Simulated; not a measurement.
# Thickness series of a TaN/AlN/TaC junction, part 4 of 6

Aim: the conductance of TaN/AlN/TaC junctions as the barrier thickens. The lower electrode is TaN rock salt(111), the upper one TaC rock salt(111); the barrier is AlN wurtzite(0001) (whole bilayers). In the first transport cell, after relaxation, the nearest pair of electrode and barrier is N–Al at 2.54 Å, at a slant, at the lower face and Ta–N at 2.11 Å, along the normal, at the upper one. All share a net of side 3.125 Å, which strains the lower electrode by +0.0 %, the upper one by -1.4 % and the barrier by -0.2 %, against typed lattice constants near PBE's. The first steps treat the bulk electrodes alone.

PBE DFT, plane waves, PAW files (the session's first sound run).

So far, transmission at the Fermi level (a spin, zone mean): step 5 (transmission over a wide range of energy) 1.0e-4. Also channels of the lower lead: step 5 1.88.

### Step 6. Conductance, atomic planes in the barrier 4, gap between the electrodes 7.03 Å

Level of this step: PBE DFT, plane waves, PAW files; ballistic transmission by layer matching between semi-infinite leads.

System of this step: TaN/AlN/TaC. The cell holds 34 atoms: 10 N, 15 Ta, 2 Al and 7 C. Cell: a = 3.125 Å, b = 3.125 Å, c = 56.796 Å, α = 90.0°, β = 90.0°, γ = 120.0°. Regions: left electrode, 15 atoms (8 N and 7 Ta); barrier, 4 atoms (2 N and 2 Al); right electrode, 15 atoms (8 Ta and 7 C). Vacuum lies along c.

The conductance needs T(E) within ten thermal energies of the Fermi level, on steps under 1.5 kT, and a finer mesh (30×30), since the current can rest on few wavevectors.

input.yaml

```yaml
crystal:
  lattice:
    - [3.125, 0.0, 0.0]
    - [-1.5625, 2.7063293868, 0.0]
    - [0.0, 0.0, 56.7962447633]
  atoms:
    - { symbol: "N", position: [0.66666667, 0.33333333, 0.1232475849] }
    - { symbol: Ta, position: [0.0, 0.0, 0.1456620165] }
    - { symbol: "N", position: [0.33333333, 0.66666667, 0.1680764481] }
    - { symbol: Ta, position: [0.66666667, 0.33333333, 0.1904908796] }
    - { symbol: "N", position: [0.0, 0.0, 0.2129053112] }
    - { symbol: Ta, position: [0.33333333, 0.66666667, 0.2353197427] }
    - { symbol: "N", position: [0.66666667, 0.33333333, 0.2577341743] }
    - { symbol: Ta, position: [0.0, 0.0, 0.2801486059] }
    - { symbol: "N", position: [0.33333333, 0.66666667, 0.3025630374] }
    - { symbol: Ta, position: [0.66666667, 0.33333333, 0.324977469] }
    - { symbol: "N", position: [0.0, 0.0, 0.3473919006] }
    - { symbol: Ta, position: [0.33333333, 0.66666667, 0.3698063321] }
    - { symbol: "N", position: [0.66666667, 0.33333333, 0.3922207637] }
    - { symbol: Ta, position: [0.0, 0.0, 0.4146351952] }
    - { symbol: "N", position: [0.33333333, 0.66666667, 0.435268418] }
    - { symbol: "N", position: [0.66666667, 0.33333333, 0.4774348123] }
    - { symbol: Al, position: [0.0, 0.0, 0.4666266576] }
    - { symbol: "N", position: [0.0, 0.0, 0.521760812] }
    - { symbol: Al, position: [0.66666667, 0.33333333, 0.5115660307] }
    - { symbol: Ta, position: [0.0, 0.0, 0.5589692428] }
    - { symbol: C, position: [0.33333333, 0.66666667, 0.5783378637] }
    - { symbol: Ta, position: [0.66666667, 0.33333333, 0.6012928292] }
    - { symbol: C, position: [0.0, 0.0, 0.6242477947] }
    - { symbol: Ta, position: [0.33333333, 0.66666667, 0.6472027601] }
    - { symbol: C, position: [0.66666667, 0.33333333, 0.6701577256] }
    - { symbol: Ta, position: [0.0, 0.0, 0.6931126911] }
    - { symbol: C, position: [0.33333333, 0.66666667, 0.7160676566] }
    - { symbol: Ta, position: [0.66666667, 0.33333333, 0.7390226221] }
    - { symbol: C, position: [0.0, 0.0, 0.7619775876] }
    - { symbol: Ta, position: [0.33333333, 0.66666667, 0.7849325531] }
    - { symbol: C, position: [0.66666667, 0.33333333, 0.8078875186] }
    - { symbol: Ta, position: [0.0, 0.0, 0.8308424841] }
    - { symbol: C, position: [0.33333333, 0.66666667, 0.8537974496] }
    - { symbol: Ta, position: [0.66666667, 0.33333333, 0.8767524151] }
kpoints:
  mp_grid: { grid: [12, 12, 1] }
scf:
  occupations: { method: fermi_dirac, width: 0.1 }
  max_iter: 150
hamiltonian:
  xc: pbe
output:
  transmission:
    kmesh: [30, 30]
    e_range: [-0.26, 0.27]
    de: 0.0375
    leads: [[6, 8], [26, 28]]
```

Command:

```console
dft run input.yaml --threads 4 --pin off --max-ram 12288MiB --backend cpu --events-out ev --progress --plain --runs-dir out
```

Numbers of over 12 decimals in the logs are rounded to 6 here.

What it wrote:

```text
[...]
Crystal: 34 atoms, lattice volume = 480.342 Å³
Basis set: ecut = 420 eV, 9333 PW (Γ)
Bands: 174, of which v1, the nominal top of the filled ones, is band 140 counted from 1 (139 counted from 0)
Symmetry: 6 space group operations
[...]
k-points: 19 of 144 (time reversal used)
[...]
SCF iter   1: F=—  HF=-155679.945220 eV  |F-HF|=—  |Δ(HF+E_count)|=         —  Δρ=1.56e-2  dr2=1.65e2  ethr=1.77e-3  ⟨swp⟩=7.6  Hψ=15582  notcnv=0  defer=2
[...]
SCF iter  10: F=-155679.039090 eV  HF=-155679.039090 eV  |F-HF|=2.79e-8  |Δ(HF+E_count)|=   1.62e-8  Δρ=1.87e-6  dr2=3.81e-8  ethr=3.58e-11  ⟨swp⟩=13.6  Hψ=11745  notcnv=0
SCF 1 converged in 10 iterations: F = -155679.039090 eV  dr2 = 3.81e-8
[...]
transmission: 404 of 4004 steps passed
transmission: 804 of 4004 steps passed
[...]
transmission: 4004 of 4004 steps passed
SCF converged after 10 iterations
Free energy (F): -155679.039090 eV
[...]
Internal energy: -155678.637297 eV  (E = F + TS)
E sigma→0 (E₀):  -155678.838194 eV
Entropy (-TS):   -0.401793 eV (-11.817 meV/atom)
Fermi energy:    13.382318 eV
[...]
--- Band table (eV; the first three rows and the last of 19) ---
  k-point 0: bands = [... 136 lower, 12.3001, 12.6426, 12.6842, 12.6842, 12.8083, 12.8549, 12.8549, 13.2418, ... 30 higher]
  k-point 1: bands = [... 136 lower, 12.4873, 12.5221, 12.5534, 12.7587, 12.9160, 12.9507, 12.9724, 13.0811, ... 30 higher]
  k-point 2: bands = [... 136 lower, 12.5475, 12.7884, 12.8097, 13.0475, 13.0509, 13.0969, 13.2222, 13.3909, ... 30 higher]
  k-point 18: bands = [... 136 lower, 13.3195, 13.3601, 13.8395, 13.9973, 14.0268, 14.1789, 14.2438, 14.3204, ... 30 higher]
--- Transmission ---
  basis      : 73 plane waves across, 44 finite elements along
  points     : 91, standing for a mesh of 30 x 30
  filling    : by the input's occupations and mesh, since the crystals that have channels conduct as metals do. If one of these is a semiconductor, that mesh has misplaced its level
[...]
filled         : 25.5 meV under the level at which it is neutral
    channels       : 1.846667e0 a spin
    conductance    : 1.6776e15 S/m² at 300 K; may be off by some 0.0 % by where its bands' edges are placed, 3.4 % from the k-mesh, 0.1 % from the distance to neutral
    slowest decay  : 0.0237 /Å at (0.3333, 0.3333)
[...]
filled         : 4.5 meV over the level at which it is neutral
    channels       : 1.233333e0 a spin
[...]
slowest decay  : 0.1308 /Å at (0.3333, 0.3000)
  junction   : crystal 0 to crystal 1, 15.79 to 39.24 Å
    transmission   : 2.297673e-2 a spin
    conductance    : 2.0305e13 S/m² at 300 K (1.7699e13 on every other point, 2.0171e13 on every other energy)
    error estimate : 0.7 % from the energy spacing and 0.1 % from band edges of the leads and from resonances (wavevectors taken as independent; lower de), 22.1 % from the k-mesh, 129.5 % from the steps of its leads' Hamiltonians or their offsets (lay more layers), 0.5 % from the distance to neutral
    resistance     : 4.8510e-2 Ω µm² beyond half of each lead's own
```

Wall time 3.4 min (4 threads of Arm Neoverse V1, shared host); peak memory 2.5 GiB; 12 min of CPU time.

Numbers from this step:

| Quantity | Value |
| --- | --- |
| free energy | -155679.0391 eV |
| Fermi energy | 13.38 eV |
| transmission at the Fermi level (a spin, zone mean) | 0.02298 |
| channels of the lower lead | 1.847 |
| channels of the upper lead | 1.233 |
| potential step in the lower lead | 85.3 meV |
| ballistic conductance of the lower lead | 1.68e15 S/m² |
| ballistic conductance of the upper lead | 1.13e15 S/m² |
| junction conductance | 2.03e13 S/m² |
| error estimates by source, in the log's order | 0.7, 0.1, 22.1, 129.5, 0.5 % |
| resistance-area product beyond the leads | 0.04851 Ω um² |

One spin. The transmission, zone mean by energy, zero at the Fermi level:

```tsv
energy (eV)	transmission, zone mean
-0.260	0.0205
-0.223	0.0212
-0.185	0.0225
-0.147	0.0223
-0.110	0.0211
-0.072	0.0199
-0.035	0.0214
0.003	0.0230
0.040	0.0226
0.077	0.0205
0.115	0.0236
0.152	0.0274
0.190	0.0286
0.228	0.0270
0.265	0.0367
```

One spin. Table of open channels, zone mean by energy, zero at the Fermi level:

```tsv
energy (eV)	lower lead	upper lead
-0.260	1.8	1.17
-0.223	1.84	1.17
-0.185	1.87	1.17
-0.147	1.87	1.18
-0.110	1.88	1.2
-0.072	1.84	1.22
-0.035	1.79	1.25
0.003	1.85	1.23
0.040	1.83	1.25
0.077	1.83	1.26
0.115	1.80	1.26
0.152	1.82	1.27
0.190	1.87	1.29
0.228	1.84	1.3
0.265	1.86	1.33
```

Transmission over k1 and k2. At 0.0025 eV from the Fermi level.

Ten even steps from '_' (0.000) to '@' (0.238), each cell a mean:
```
______..@@______________**--____________::::______..::..____
____..**%%________________++==++..______....______........__
--**%%**::________....______..--==%%**--::..____________..::
..______________________________________....______________..
____________________________________________________________
__________________________________________________..________
________..________________________________________..::....::
--________________________________________________..==..__..
..**::______________________________________________%%______
____##--____________________________________________%%..____
____..%%..__________________________________________::##____
______::##____________________________________________====__
______..@@______________________________________________++++
--..__..++________________________________________________::
..::....::..______..________________________________..______
__..........________________________________________________
____________________________________________________________
__..______________..________________________________________
--::..____________..::--**##--..____________________..==##**
..........________..........::##==::________________**%%::..
______..::..______..::__________..**==______________@@..____
________==..________..--____________::--..________..++______
```
Columns: k1 (b1) from -0.5 to 0.467; rows upwards: k2 (b2) from -0.5 to 0.467.

G = 2.0e13 S/m² (1/G = 0.0492 Ω µm²). The largest error estimate is 130 %, from the leads' potential steps. In the worse lead the potential repeats within 85 meV, which the program flags as too much for a lead, so G carries that doubt. By hand, Landauer's formula with T at one energy: G = (e²/h) ΣT / A = 3.874e-5 S × 0.0460 / 8.457 Å² = 2.1e13 S/m², with T summed over both spins. The printed value averages T over the Fermi window and is 0.96 times this.

### Step 7. Conductance on a fine mesh, 38 atoms

System of this step: TaN/AlN/TaC. The cell holds 38 atoms: 12 N, 15 Ta, 4 Al and 7 C. Cell: a = 3.125 Å, b = 3.125 Å, c = 61.799 Å, α = 90.0°, β = 90.0°, γ = 120.0°. Regions: left electrode, 15 atoms (8 N and 7 Ta); barrier, 8 atoms (4 N and 4 Al); right electrode, 15 atoms (8 Ta and 7 C). Vacuum lies along c.

Barrier layers are added or taken out in the middle, and the relaxed faces stay.

input.yaml

```yaml
crystal:
  lattice:
    - [3.125, 0.0, 0.0]
    - [-1.5625, 2.7063293868, 0.0]
    - [0.0, 0.0, 61.7992362437]
  atoms:
    - { symbol: "N", position: [0.66666667, 0.33333333, 0.1132700083] }
    - { symbol: Ta, position: [0.0, 0.0, 0.1338698671] }
    - { symbol: "N", position: [0.33333333, 0.66666667, 0.1544697259] }
    - { symbol: Ta, position: [0.66666667, 0.33333333, 0.1750695847] }
    - { symbol: "N", position: [0.0, 0.0, 0.1956694435] }
    - { symbol: Ta, position: [0.33333333, 0.66666667, 0.2162693023] }
    - { symbol: "N", position: [0.66666667, 0.33333333, 0.2368691611] }
    - { symbol: Ta, position: [0.0, 0.0, 0.2574690199] }
    - { symbol: "N", position: [0.33333333, 0.66666667, 0.2780688788] }
    - { symbol: Ta, position: [0.66666667, 0.33333333, 0.2986687376] }
    - { symbol: "N", position: [0.0, 0.0, 0.3192685964] }
    - { symbol: Ta, position: [0.33333333, 0.66666667, 0.3398684552] }
    - { symbol: "N", position: [0.66666667, 0.33333333, 0.360468314] }
    - { symbol: Ta, position: [0.0, 0.0, 0.3810681728] }
    - { symbol: "N", position: [0.33333333, 0.66666667, 0.4000310216] }
    - { symbol: "N", position: [0.66666667, 0.33333333, 0.438783812] }
    - { symbol: Al, position: [0.0, 0.0, 0.4288506375] }
    - { symbol: "N", position: [0.0, 0.0, 0.4795213758] }
    - { symbol: Al, position: [0.66666667, 0.33333333, 0.4696406913] }
    - { symbol: "N", position: [0.66666667, 0.33333333, 0.5202365986] }
    - { symbol: Al, position: [0.0, 0.0, 0.5103623524] }
    - { symbol: "N", position: [0.0, 0.0, 0.560476931] }
    - { symbol: Al, position: [0.66666667, 0.33333333, 0.5511074739] }
    - { symbol: Ta, position: [0.0, 0.0, 0.5946731326] }
    - { symbol: C, position: [0.33333333, 0.66666667, 0.612473756] }
    - { symbol: Ta, position: [0.66666667, 0.33333333, 0.6335703895] }
    - { symbol: C, position: [0.0, 0.0, 0.6546670231] }
    - { symbol: Ta, position: [0.33333333, 0.66666667, 0.6757636566] }
    - { symbol: C, position: [0.66666667, 0.33333333, 0.6968602901] }
    - { symbol: Ta, position: [0.0, 0.0, 0.7179569236] }
    - { symbol: C, position: [0.33333333, 0.66666667, 0.7390535571] }
    - { symbol: Ta, position: [0.66666667, 0.33333333, 0.7601501906] }
    - { symbol: C, position: [0.0, 0.0, 0.7812468242] }
    - { symbol: Ta, position: [0.33333333, 0.66666667, 0.8023434577] }
    - { symbol: C, position: [0.66666667, 0.33333333, 0.8234400912] }
    - { symbol: Ta, position: [0.0, 0.0, 0.8445367247] }
    - { symbol: C, position: [0.33333333, 0.66666667, 0.8656333582] }
    - { symbol: Ta, position: [0.66666667, 0.33333333, 0.8867299917] }
kpoints:
  mp_grid: { grid: [12, 12, 1] }
scf:
  occupations: { method: fermi_dirac, width: 0.1 }
  max_iter: 150
hamiltonian:
  xc: pbe
output:
  transmission:
    kmesh: [30, 30]
    e_range: [-0.26, 0.27]
    de: 0.0375
    leads: [[6, 8], [30, 32]]
```

What it wrote:

```text
[...]
Crystal: 38 atoms, lattice volume = 522.653 Å³
Basis set: ecut = 420 eV, 10143 PW (Γ)
Bands: 186, of which v1, the nominal top of the filled ones, is band 148 counted from 1 (147 counted from 0)
Symmetry: 6 space group operations
[...]
k-points: 19 of 144 (time reversal used)
[...]
SCF iter   1: F=—  HF=-157528.413403 eV  |F-HF|=—  |Δ(HF+E_count)|=         —  Δρ=1.50e-2  dr2=1.92e2  ethr=1.77e-3  ⟨swp⟩=7.9  Hψ=17136  notcnv=0  defer=11
[...]
SCF iter  11: F=-157527.548967 eV  HF=-157527.548967 eV  |F-HF|=2.81e-8  |Δ(HF+E_count)|=   1.75e-9  Δρ=1.05e-6  dr2=3.38e-8  ethr=3.39e-11  ⟨swp⟩=12.6  Hψ=10572  notcnv=0
SCF 1 converged in 11 iterations: F = -157527.548967 eV  dr2 = 3.38e-8
[...]
transmission: 467 of 4641 steps passed
transmission: 934 of 4641 steps passed
[...]
transmission: 4641 of 4641 steps passed
SCF converged after 11 iterations
Free energy (F): -157527.548967 eV
[...]
Internal energy: -157527.146581 eV  (E = F + TS)
E sigma→0 (E₀):  -157527.347774 eV
Entropy (-TS):   -0.402387 eV (-10.589 meV/atom)
Fermi energy:    13.006586 eV
[...]
--- Band table (eV; the first three rows and the last of 19) ---
  k-point 0: bands = [... 144 lower, 11.9244, 12.2693, 12.3086, 12.3086, 12.4325, 12.4792, 12.4792, 12.8660, ... 34 higher]
  k-point 1: bands = [... 144 lower, 12.1114, 12.1465, 12.1785, 12.3829, 12.5404, 12.5750, 12.5978, 12.7052, ... 34 higher]
  k-point 2: bands = [... 144 lower, 12.1719, 12.4123, 12.4340, 12.6718, 12.6754, 12.7212, 12.8463, 13.0153, ... 34 higher]
  k-point 18: bands = [... 144 lower, 12.9542, 12.9653, 13.4639, 13.6197, 13.6511, 13.8033, 13.8681, 13.9442, ... 34 higher]
--- Transmission ---
  basis      : 73 plane waves across, 51 finite elements along
  points     : 91, standing for a mesh of 30 x 30
[...]
filled         : 25.6 meV under the level at which it is neutral
    channels       : 1.846667e0 a spin
[...]
slowest decay  : 0.0237 /Å at (0.3333, 0.3333)
[...]
filled         : 4.5 meV over the level at which it is neutral
    channels       : 1.233333e0 a spin
[...]
slowest decay  : 0.1309 /Å at (0.3333, 0.3000)
  junction   : crystal 0 to crystal 1, 15.79 to 44.25 Å
    transmission   : 1.375173e-4 a spin
[...]
resistance     : 7.9206e0 Ω µm² beyond half of each lead's own
```

Elapsed: 3.9 min, on 4 threads; peak memory 2.8 GiB; 14 min of CPU time.

This step gave:

```
free energy                                         : -157527.5490 eV
Fermi energy                                        : 13.01 eV
transmission at the Fermi level (a spin, zone mean) : 1.38e-4
potential step in the lower lead                    : 85.4 meV
junction conductance                                : 1.26e11 S/m²
error estimates by source, in the log's order       : 0.4, 0.1, 16.6, 95.7, 1.8 %
resistance-area product beyond the leads            : 7.921 Ω um²
```

One spin. Transmission, zone mean against energy, zero at the Fermi level:

```tsv
energy (eV)	transmission, zone mean
-0.260	1.5e-4
-0.223	1.6e-4
-0.185	1.8e-4
-0.147	1.9e-4
-0.110	1.7e-4
-0.072	1.5e-4
-0.035	1.4e-4
0.003	1.4e-4
0.040	1.4e-4
0.077	1.3e-4
0.115	1.3e-4
0.152	1.3e-4
0.190	1.3e-4
0.228	1.2e-4
0.265	1.6e-4
```

One spin. The open channels, zone mean by energy, zero at the Fermi level:

(Unchanged from step 6.)

Transmission over k1 and k2. At 0.0025 eV from the Fermi level.

Values in units of 1e-3, 12 rows by 16 columns, each cell a mean:
```
0.0 0.0 0.1 0.1 0.1 0.0 0.1 0.1 0.0 0.1 0.3 0.8 0.3 0.4 0.8 0.1
0.2 0.1 0.1 0.1 0.0 0.0 0.0 0.1 0.1 0.1 0.3 0.9 0.6 0.1 0.9 0.7
0.1 0.0 0.0 0.0 0.0 0.0 0.0 0.0 0.0 0.0 0.0 0.1 0.1 0.2 0.5 0.1
0.1 0.0 0.0 0.0 0.0 0.0 0.0 0.0 0.0 0.0 0.0 0.0 0.1 0.3 1.1 0.7
0.2 0.1 0.0 0.0 0.0 0.0 0.0 0.0 0.0 0.0 0.0 0.0 0.0 0.1 0.2 0.1
0.0 0.1 0.1 0.0 0.0 0.0 0.0 0.0 0.0 0.0 0.0 0.0 0.0 0.1 0.1 0.0
0.1 0.0 0.1 0.1 0.0 0.0 0.0 0.0 0.0 0.0 0.0 0.0 0.0 0.0 0.1 0.1
0.3 0.2 0.4 0.1 0.0 0.0 0.0 0.0 0.0 0.0 0.0 0.0 0.0 0.0 0.0 0.1
0.1 0.9 1.0 0.2 0.1 0.0 0.0 0.0 0.0 0.0 0.0 0.0 0.0 0.0 0.0 0.1
0.2 0.2 0.1 0.1 0.2 0.1 0.1 0.1 0.0 0.0 0.0 0.0 0.0 0.1 0.1 0.1
0.3 0.9 0.9 0.2 1.1 0.8 0.2 0.1 0.1 0.1 0.0 0.0 0.0 0.1 0.1 0.1
0.0 0.1 0.6 0.1 0.2 0.5 0.1 0.0 0.0 0.1 0.2 0.1 0.1 0.1 0.1 0.0
```
Columns: k1 (b1) from -0.5 to 0.467; rows upwards: k2 (b2) from -0.5 to 0.467.

G = 1.3e11 S/m² (1/G = 7.92 Ω µm²), 0.0062 times the step before of this kind. The largest error estimate is 96 %, from the leads' potential steps. In the worse lead the potential repeats within 85 meV, which the program flags as too much for a lead, so G carries that doubt.

(Continued in part 5 of 6.)

[Logs are printed without paths, hosts, clocks, repeated set-up lines and the standing remarks that a program may print on its own settings, such as how far it seeks lower states.]

[Hosts, paths, dates, database ids (printed as entryN), source tags and the programs' standing remarks are cut or masked in the printed files.]
